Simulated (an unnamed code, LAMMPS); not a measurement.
# Glassy 58SiO2-12Al2O3-15Na2O-15K2O (mol %) (84 atoms) in motion, part 2 of 3

How do the atoms of glassy 58SiO2-12Al2O3-15Na2O-15K2O (mol %) (84 atoms) move, and what local order do they keep?

unnamed code; Kohn-Sham DFT, PBEsol, PAW (set soft_2), plane waves.

The cell: 15 Si, 6 Al, 8 Na, 8 K and 47 O. The quench rate of 30 K/ps is orders of magnitude faster than experiment. The network of bonds at the start is that of the classical potential that made the cell. The Brillouin zone is sampled at Γ only, in a cell whose shortest periodic width is 11 Å.

So far. Step 3 (Dynamics at 900 K): Mean square displacement from the first frame to the last: Si 0.11 Å², Al 0.081 Å², Na 0.26 Å², K 0.46 Å², O 0.18 Å².

## (3) Dynamics at 900 K (continued)

Table of mean square displacement by time lag:

| time lag (fs) | Al (Å²) | K (Å²) | Na (Å²) | O (Å²) | Si (Å²) |
| --- | --- | --- | --- | --- | --- |
| 1.0 | 1.0e-4 | 5.1e-5 | 9.0e-5 | 1.3e-4 | 8.0e-5 |
| 11.0 | 0.0111 | 0.00615 | 0.0107 | 0.0138 | 0.00827 |
| 16.0 | 0.0211 | 0.0129 | 0.0222 | 0.0258 | 0.0148 |
| 26.0 | 0.0417 | 0.0335 | 0.0553 | 0.0499 | 0.0258 |
| 37.0 | 0.0565 | 0.0656 | 0.103 | 0.0736 | 0.0338 |
| 47.0 | 0.0639 | 0.101 | 0.150 | 0.0921 | 0.0403 |
| 52.0 | 0.0673 | 0.121 | 0.173 | 0.0989 | 0.0432 |
| 63.0 | 0.0768 | 0.166 | 0.221 | 0.109 | 0.0491 |
| 73.0 | 0.0871 | 0.208 | 0.257 | 0.119 | 0.0559 |
| 78.0 | 0.0916 | 0.228 | 0.272 | 0.126 | 0.0595 |
| 88.0 | 0.0981 | 0.267 | 0.295 | 0.139 | 0.0652 |
| 99.0 | 0.103 | 0.305 | 0.312 | 0.153 | 0.0697 |
| 109.0 | 0.109 | 0.335 | 0.322 | 0.166 | 0.0745 |
| 114.0 | 0.113 | 0.348 | 0.326 | 0.172 | 0.0769 |
| 125.0 | 0.122 | 0.373 | 0.334 | 0.181 | 0.0819 |

Over the second half of 250 fs the temperature averages 901 K with swings of 49 K r.m.s. The conserved energy stays within 0.15 meV/atom, peak to peak. From first frame to last K has the largest mean square displacement, 0.46 Å² at the end; the farthest move is 1.20 Å. The run spans 0.25 ps, too short for its means to be equilibrium values.

## (4) Structure statistics late in the run

The g(r) is a mean over the second half; what follows it is taken at the last frame.

Density 2.60 g/cm³, 13.92 Å³ an atom.

Mean of 14 frames. g(r), total and by pair (bins of 0.2 Å):

| r (Å) | total | O-O | O-Si | O-K | O-Na | O-Al | Si-Si |
| --- | --- | --- | --- | --- | --- | --- | --- |
| 1.40 | 0.02 | 0.00 | 0.11 | 0.00 | 0.00 | 0.00 | 0.00 |
| 1.60 | 2.50 | 0.00 | 11.44 | 0.00 | 0.00 | 2.53 | 0.00 |
| 1.80 | 1.35 | 0.00 | 3.04 | 0.00 | 0.00 | 9.30 | 0.00 |
| 2.00 | 0.11 | 0.00 | 0.00 | 0.00 | 0.47 | 0.80 | 0.00 |
| 2.20 | 0.30 | 0.00 | 0.00 | 0.04 | 2.71 | 0.07 | 0.00 |
| 2.40 | 0.49 | 0.42 | 0.00 | 0.85 | 2.37 | 0.04 | 0.00 |
| 2.60 | 1.43 | 3.06 | 0.00 | 2.06 | 1.96 | 0.05 | 0.04 |
| 2.80 | 1.47 | 2.92 | 0.04 | 2.21 | 1.29 | 0.09 | 0.73 |
| 3.00 | 0.97 | 1.09 | 0.10 | 1.50 | 0.71 | 0.13 | 2.51 |
| 3.20 | 0.94 | 0.64 | 0.41 | 1.18 | 0.51 | 0.55 | 3.29 |
| 3.40 | 0.94 | 0.70 | 0.77 | 1.07 | 0.73 | 0.78 | 0.71 |
| 3.60 | 0.90 | 0.57 | 1.14 | 0.78 | 0.76 | 1.04 | 0.00 |
| 3.80 | 0.97 | 0.72 | 1.35 | 0.63 | 0.81 | 1.29 | 0.04 |
| 4.00 | 1.08 | 0.74 | 1.60 | 0.74 | 1.11 | 1.67 | 0.66 |
| 4.20 | 1.17 | 0.78 | 1.84 | 0.92 | 1.29 | 1.75 | 0.70 |
| 4.40 | 1.11 | 0.90 | 1.36 | 1.00 | 1.37 | 1.64 | 1.17 |
| 4.60 | 0.99 | 0.96 | 0.94 | 1.21 | 1.35 | 0.95 | 0.79 |
| 4.80 | 0.94 | 1.15 | 0.62 | 1.21 | 1.23 | 0.70 | 0.66 |
| 5.00 | 0.99 | 1.36 | 0.62 | 1.17 | 0.94 | 0.69 | 0.87 |
| 5.20 | 0.97 | 1.26 | 0.67 | 1.24 | 0.75 | 0.77 | 1.18 |

Bonds by pair of elements; cutoffs follow the first minimum of g(r), held within bounds set by covalent radii, and pairs that aren't listed don't count as bonded:

| pair A-B | cutoff (Å) | bonds | mean length (Å) | spread (Å) | shortest (Å) | B about A | A about B |
| --- | --- | --- | --- | --- | --- | --- | --- |
| O-Si | 2.16 | 60 | 1.65 | 0.07 | 1.51 | 1.28 | 4 |
| O-K | 3.58 | 63 | 2.96 | 0.362 | 2.41 | 1.34 | 7.88 |
| O-Na | 3.09 | 49 | 2.55 | 0.276 | 2.01 | 1.04 | 6.12 |
| O-Al | 2.19 | 24 | 1.79 | 0.083 | 1.67 | 0.511 | 4 |

The cutoff for O-K falls short of the minimum of g(r), so counts run low and odd coordinations can be artefacts.

How many atoms have how many bonded neighbours:

| element | mean | 2 | 3 | 4 | 5 | 6 | 7 | 8 | 9 |
| --- | --- | --- | --- | --- | --- | --- | --- | --- | --- |
| Al | 4 | 0 | 0 | 6 | 0 | 0 | 0 | 0 | 0 |
| K | 7.88 | 0 | 0 | 0 | 0 | 1 | 2 | 2 | 3 |
| Na | 6.12 | 0 | 0 | 1 | 1 | 3 | 2 | 1 | 0 |
| O | 4.17 | 2 | 6 | 23 | 14 | 2 | 0 | 0 | 0 |
| Si | 4 | 0 | 0 | 15 | 0 | 0 | 0 | 0 | 0 |

Bond angles (no mean is given where the spread exceeds 20°):

| angle | count | mean (°) | spread (°) |
| --- | --- | --- | --- |
| O-Na-O | 131 | - | - |
| O-Si-O | 90 | 109 | 8 |
| K-O-Si | 73 | 106 | 19.7 |
| Na-O-Si | 64 | - | - |

Oxygen atoms by the number of network formers (Si, P, Ge, B, Al, As, Ga) bound to them:

| network formers bound to O | O atoms | per cent |
| --- | --- | --- |
| 0 | 0 | 0 |
| 1 | 10 | 21.3 |
| 2 | 37 | 78.7 |

Network units: each former by its oxygen neighbours and how many of them bridge to another former:

| former | O neighbours | bridging O | atoms |
| --- | --- | --- | --- |
| Si | 4 | 3 | 9 |
| Si | 4 | 4 | 6 |
| Al | 4 | 3 | 1 |
| Al | 4 | 4 | 5 |

Bond length by coordination (bonds to H left out):

| element | coordination | atoms | mean bond length (Å) |
| --- | --- | --- | --- |
| K | 6 | 1 | 2.95 |
| K | 7 | 2 | 2.93 |
| K | 8 | 2 | 2.98 |
| K | 9 | 3 | 2.97 |
| Na | 4 | 1 | 2.58 |
| Na | 5 | 1 | 2.40 |
| Na | 6 | 3 | 2.57 |
| Na | 7 | 2 | 2.53 |
| Na | 8 | 1 | 2.64 |
| O | 2 | 2 | 1.69 |
| O | 3 | 6 | 1.98 |
| O | 4 | 23 | 2.28 |
| O | 5 | 14 | 2.43 |
| O | 6 | 2 | 2.65 |

Rings of the network by King's shortest-path rule, up to 12 atoms, one path for each pair of neighbours; H, halogens, alkali and alkaline-earth atoms are left out, and the last column divides by all other atoms, bonded or not:

| ring size (atoms) | rings | per network atom |
| --- | --- | --- |
| 6 | 1 | 0.015 |
| 8 | 3 | 0.044 |
| 10 | 3 | 0.044 |
| 12 | 8 | 0.118 |

79 % of the oxygens bridge two formers (Si and Al) and 21 % are non-bridging. The commonest Si unit has 4 oxygens, 3 of them shared with other formers (9 of 15 atoms). Rings of 12 atoms are the most common (53 % of those counted); sizes run from 6 to 12, where the search stops.

## (5) Single point at the last frame

The last frame is solved again with fuller output, to read the electronic structure of a thermally displaced geometry.

File input.yaml:

```yaml
crystal:
  lattice:
    - [10.53397, 0.0, 0.0]
    - [0.0, 10.53397, 0.0]
    - [0.0, 0.0, 10.53397]
  atoms:
    - { symbol: Si, position: [0.72225, 0.85367, 0.49634] }
    - { symbol: Si, position: [0.58119, 0.53574, 0.29789] }
    - { symbol: Si, position: [0.14984, 0.89797, 0.77393] }
    - { symbol: Si, position: [0.16468, 0.1693, 0.60641] }
    - { symbol: Si, position: [0.35427, 0.69603, 0.78189] }
    - { symbol: Si, position: [0.94839, 0.60271, 0.12845] }
    - { symbol: Si, position: [0.19121, 0.56039, 0.99713] }
    - { symbol: Si, position: [0.35825, 0.12094, 0.3432] }
    - { symbol: Si, position: [0.28128, 0.59517, 0.28317] }
    - { symbol: Si, position: [0.74274, 0.77878, 0.2333] }
    - { symbol: Si, position: [0.05539, 0.49089, 0.39206] }
    - { symbol: Si, position: [0.70676, 0.33697, 0.4968] }
    - { symbol: Si, position: [0.88255, 0.15834, 0.85769] }
    - { symbol: Si, position: [0.82892, 0.4331, 0.75778] }
    - { symbol: Si, position: [0.49646, 0.27075, 0.17314] }
    - { symbol: Al, position: [0.09681, 0.33414, 0.83216] }
    - { symbol: Al, position: [0.86781, 0.90051, 0.70979] }
    - { symbol: Al, position: [0.55405, 0.93205, 0.80811] }
    - { symbol: Al, position: [0.96703, 0.20604, 0.39566] }
    - { symbol: Al, position: [0.66433, 0.01727, 0.03848] }
    - { symbol: Al, position: [0.57431, 0.08074, 0.55527] }
    - { symbol: Na, position: [0.22843, 0.49477, 0.61709] }
    - { symbol: Na, position: [0.56694, 0.23369, 0.86256] }
    - { symbol: Na, position: [0.98514, 0.66567, 0.66344] }
    - { symbol: Na, position: [0.7325, 0.05693, 0.31746] }
    - { symbol: Na, position: [0.60325, 0.62284, 0.662] }
    - { symbol: Na, position: [0.41545, 0.37656, 0.48862] }
    - { symbol: Na, position: [0.81702, 0.58765, 0.48657] }
    - { symbol: Na, position: [0.83801, 0.6936, 0.9257] }
    - { symbol: K, position: [0.17692, 0.30064, 0.17672] }
    - { symbol: K, position: [0.38632, 0.80431, 0.51296] }
    - { symbol: K, position: [0.54053, 0.48863, 0.98982] }
    - { symbol: K, position: [0.82907, 0.28221, 0.15338] }
    - { symbol: K, position: [0.36941, 0.87892, 0.08092] }
    - { symbol: K, position: [0.042, 0.0085, 0.07415] }
    - { symbol: K, position: [0.3355, 0.12753, 0.87151] }
    - { symbol: K, position: [0.06321, 0.89083, 0.35856] }
    - { symbol: O, position: [0.38955, 0.57284, 0.69277] }
    - { symbol: O, position: [0.61126, 0.75401, 0.50303] }
    - { symbol: O, position: [0.57298, 0.25428, 0.52887] }
    - { symbol: O, position: [0.46176, 0.78736, 0.82447] }
    - { symbol: O, position: [0.85559, 0.80984, 0.5728] }
    - { symbol: O, position: [0.01107, 0.35105, 0.32567] }
    - { symbol: O, position: [0.86216, 0.06913, 0.73378] }
    - { symbol: O, position: [0.2069, 0.93459, 0.90909] }
    - { symbol: O, position: [0.01971, 0.53324, 0.53069] }
    - { symbol: O, position: [0.52465, 0.01667, 0.95538] }
    - { symbol: O, position: [0.66546, 0.88037, 0.14567] }
    - { symbol: O, position: [0.68995, 0.64009, 0.25715] }
    - { symbol: O, position: [0.30009, 0.63203, 0.92879] }
    - { symbol: O, position: [0.19154, 0.28943, 0.70078] }
    - { symbol: O, position: [0.02638, 0.19734, 0.90117] }
    - { symbol: O, position: [0.71746, 0.86258, 0.79292] }
    - { symbol: O, position: [0.00616, 0.58098, 0.27354] }
    - { symbol: O, position: [0.63499, 0.47304, 0.43008] }
    - { symbol: O, position: [0.7935, 0.83855, 0.36186] }
    - { symbol: O, position: [0.48243, 0.0534, 0.41901] }
    - { symbol: O, position: [0.21986, 0.48636, 0.3893] }
    - { symbol: O, position: [0.44267, 0.58328, 0.32852] }
    - { symbol: O, position: [0.41352, 0.28625, 0.0407] }
    - { symbol: O, position: [0.78512, 0.24329, 0.41574] }
    - { symbol: O, position: [0.05384, 0.62376, 0.02004] }
    - { symbol: O, position: [0.02002, 0.18404, 0.54383] }
    - { symbol: O, position: [0.4095, 0.26133, 0.31135] }
    - { symbol: O, position: [0.23186, 0.76869, 0.71511] }
    - { symbol: O, position: [0.80121, 0.29594, 0.82547] }
    - { symbol: O, position: [0.26999, 0.1731, 0.48505] }
    - { symbol: O, position: [0.85169, 0.50447, 0.08884] }
    - { symbol: O, position: [0.57437, 0.40316, 0.20011] }
    - { symbol: O, position: [0.6035, 0.154, 0.16007] }
    - { symbol: O, position: [0.98653, 0.4323, 0.75313] }
    - { symbol: O, position: [0.0007, 0.83887, 0.78907] }
    - { symbol: O, position: [0.96817, 0.09183, 0.28162] }
    - { symbol: O, position: [0.71712, 0.00566, 0.53068] }
    - { symbol: O, position: [0.50367, 0.05215, 0.69921] }
    - { symbol: O, position: [0.29318, 0.02256, 0.25794] }
    - { symbol: O, position: [0.25192, 0.54687, 0.13741] }
    - { symbol: O, position: [0.8733, 0.74728, 0.15221] }
    - { symbol: O, position: [0.78426, 0.3976, 0.61301] }
    - { symbol: O, position: [0.8081, 0.08274, 0.98453] }
    - { symbol: O, position: [0.73529, 0.54227, 0.81696] }
    - { symbol: O, position: [0.17339, 0.41507, 0.94608] }
    - { symbol: O, position: [0.1721, 0.00633, 0.65055] }
    - { symbol: O, position: [0.24493, 0.72707, 0.32889] }
kpoints:
  mp_grid: { grid: [1, 1, 1] }
hamiltonian:
  xc: pbesol
scf:
  occupations: { method: fermi_dirac, width: 0.05 }
output:
  forces: true
  stress: true
  populations: true
  dos:
    method: { smearing: { sigma: 0.1 } }
    de: 0.1
    projected: { site_lists: { Al: [Al], K: [K], Na: [Na], O: [O], Si: [Si] } }
  eigenvalues: true
  write_density: true
  write_potential: true
  volumetric_format: npy
  elf: true
```

Command:

```
$ dft run input.yaml --threads 4 --pin off --max-ram 8192MiB --backend cpu --events-out ev --progress --plain --runs-dir out
```

Numbers of over 12 decimals in the logs are rounded to 6 here.

The program printed:

```text
[...]
Crystal: 84 atoms, lattice volume = 1168.897 Å³
Basis set: ecut = 420 eV, 22887 PW (Γ), exchange–correlation on 144×144×144 points (8 copies of the dense FFT grid, shifted against one another)
Bands: 336, of which v1, the nominal top of the filled ones, is band 252 counted from 1 (251 counted from 0)
Symmetry: 1 space group operations
[...]
k-points: 1
[...]
SCF iter   1: F=—  HF=-62851.977039 eV  |F-HF|=—  |Δ(HF+E_count)|=         —  Δρ=1.12e-2  dr2=1.20e0  ethr=1.77e-3  ⟨swp⟩=6.0  Hψ=1481  notcnv=0  defer=47
[...]
SCF iter  10: F=-62851.629962 eV  HF=-62851.629962 eV  |F-HF|=3.87e-8  |Δ(HF+E_count)|=   1.64e-7  Δρ=1.27e-6  dr2=2.44e-8  ethr=1.98e-11  ⟨swp⟩=20.0  Hψ=2788  notcnv=0
SCF 1 converged in 10 iterations: F = -62851.629962 eV  dr2 = 2.44e-8
[...]
SCF converged after 10 iterations
Free energy (F): -62851.629962 eV
[...]
Internal energy: -62851.629962 eV  (E = F + TS)
E sigma→0 (E₀):  -62851.629962 eV
Fermi energy:    5.754108 eV
[...]
--- Forces (eV/Å), atoms counted from 1 ---
  atom   1  Si     1.20661573     0.09541799     2.07397786
  atom   2  Si     1.51353882    -2.56456779     0.09789952
  atom   3  Si     0.31940719    -0.15016301    -0.27951530
  atom   4  Si    -1.02149638    -2.22646524    -3.66182382
  atom   5  Si    -2.19551354    -3.10635330     0.57282948
  atom   6  Si    -0.53574693     1.62303806     3.65534881
  atom   7  Si    -0.58904289    -2.25171789     0.71155941
  atom   8  Si     1.19070667    -1.92091297     6.18299651
  atom   9  Si     0.93278134    -1.73719035     1.35099777
  atom  10  Si     1.47070773     1.24594666    -3.12792583
  atom  11  Si     0.80531466    -1.82651744    -1.94760435
  atom  12  Si    -3.96301760    -0.58386185     0.48406987
  atom  13  Si    -2.37336090    -0.68144048    -0.52044087
  atom  14  Si     0.24798352    -0.69047123     1.00977573
[...]
atom  83  O     -0.40064788     0.81232174     1.69816603
  atom  84  O     -0.58782514     2.19372962    -0.15986692
  max |Σ_I F_I| component: 3.06e-5 eV/Å
--- Stress (GPa, compression-positive) ---
       -0.500770       1.589870       0.854397
        1.589870      -0.775766      -0.117744
        0.854394      -0.117741       1.466624
  P = ⅓ Tr σ = 0.0634 GPa (0.634 kbar)
--- Band table (eV) ---
[...]
--- Löwdin populations: 84 sites ---
  site symbol       q [e]
     0     Si      2.4192
     1     Si      2.3265
     2     Si      2.4280
[...]
83      O      6.9216
  spilling = 0.009871 (of n_electrons = 504.000000)
```

The job ended after 6.8 s (4 threads of AMD EPYC 9R45, shared host; peak memory 1.5 GiB).

The run gave:

| Property | Result |
| --- | --- |
| free energy | -62851.6300 eV |
| free energy per atom | -748.2337 eV/atom |
| SCF cycles | 10 |
| pressure | 0.06336 GPa |
| r.m.s. force component | 1.262 eV/Å |
| longest force | 6.583 eV/Å |
| Fermi energy | 5.754 eV |
| gap (highest filled to lowest empty level) | 2.803 eV |
| spilling of the projection | 0.009871 |

Length of the force by element:

| element | coordination | atoms | mean length of the force (eV/Å) | spread | least | most |
| --- | --- | --- | --- | --- | --- | --- |
| Al | all | 6 | 2.46 | 0.728 | 1.71 | 3.81 |
| K | all | 8 | 0.694 | 0.379 | 0.200 | 1.46 |
| Na | all | 8 | 0.713 | 0.317 | 0.290 | 1.34 |
| O | all | 47 | 1.75 | 0.904 | 0.265 | 4.18 |
| Si | all | 15 | 3.06 | 1.41 | 0.450 | 6.58 |

Löwdin charges by element (they lack the spilled electrons, 0.059 e an atom on average):

| element | coordination | atoms | mean charge (e) | spread | least | most |
| --- | --- | --- | --- | --- | --- | --- |
| Al | all | 6 | 1.23 | 0.0358 | 1.18 | 1.28 |
| K | all | 8 | 0.880 | 0.0058 | 0.871 | 0.888 |
| Na | all | 8 | 0.815 | 0.0121 | 0.789 | 0.834 |
| O | all | 47 | -0.854 | 0.0655 | -1.08 | -0.754 |
| Si | all | 15 | 1.61 | 0.047 | 1.55 | 1.72 |

Density of states as counts of states in windows of 1 eV (from the Fermi level), total and the larger projections:

| from (eV) | to (eV) | total | O p | Si p | K p |
| --- | --- | --- | --- | --- | --- |
| -14 | -13 | 19.6 | 0.3 | 0.1 | 19.0 |
| -13 | -12 | 24.7 | 0.4 | 0.1 | 24.0 |
| -12 | -11 | 4.0 | 2.6 | 0.2 | 0.0 |
| -11 | -10 | 7.3 | 4.9 | 0.6 | 0.0 |
| -10 | -9 | 10.7 | 7.4 | 1.1 | 0.0 |
| -9 | -8 | 10.1 | 7.4 | 1.3 | 0.0 |
| -8 | -7 | 22.9 | 17.2 | 2.9 | 0.1 |
| -7 | -6 | 30.2 | 23.8 | 3.1 | 0.1 |
| -6 | -5 | 41.9 | 35.1 | 2.3 | 0.1 |
| -5 | -4 | 53.2 | 48.0 | 1.4 | 0.2 |
| -4 | -3 | 49.9 | 46.4 | 1.0 | 0.1 |
| -3 | -2 | 42.9 | 40.4 | 0.7 | 0.1 |
| -2 | -1 | 9.1 | 8.5 | 0.1 | 0.0 |
| -1 | 1 | 0.0 | 0.0 | 0.0 | 0.0 |
| 1 | 2 | 2.0 | 0.1 | 0.0 | 0.0 |
| 2 | 3 | 2.5 | 0.3 | 0.4 | 0.0 |
| 3 | 4 | 11.8 | 1.7 | 1.5 | 0.0 |
| 4 | 5 | 24.6 | 3.0 | 4.7 | 0.0 |

Between -26 and -14 eV lie 146 more states.

The stored curve holds about 472 of the 504 electrons; the rest, give or take the few that broadening carries across the Fermi level, lie in deeper levels below its range.

The levels nearest the highest filled one (over half full), pooled over k-points and spins:

| level less the highest filled one (eV) | occupation |
| --- | --- |
| -0.696 | 2 |
| -0.655 | 2 |
| -0.501 | 2 |
| -0.420 | 2 |
| -0.118 | 2 |
| 0 | 2 |
| 2.80 | 0 |
| 4.24 | 0 |
| 4.41 | 0 |
| 4.58 | 0 |
| 4.68 | 0 |
| 4.95 | 0 |

(Part 2 of 3 ends here.)

[Logs are printed without paths, hosts, clocks, repeated set-up lines and the standing remarks that a program may print on its own settings, such as how far it seeks lower states.]

[Hosts, paths, dates, database ids (printed as entryN), source tags and the programs' standing remarks are cut or masked in the printed files.]
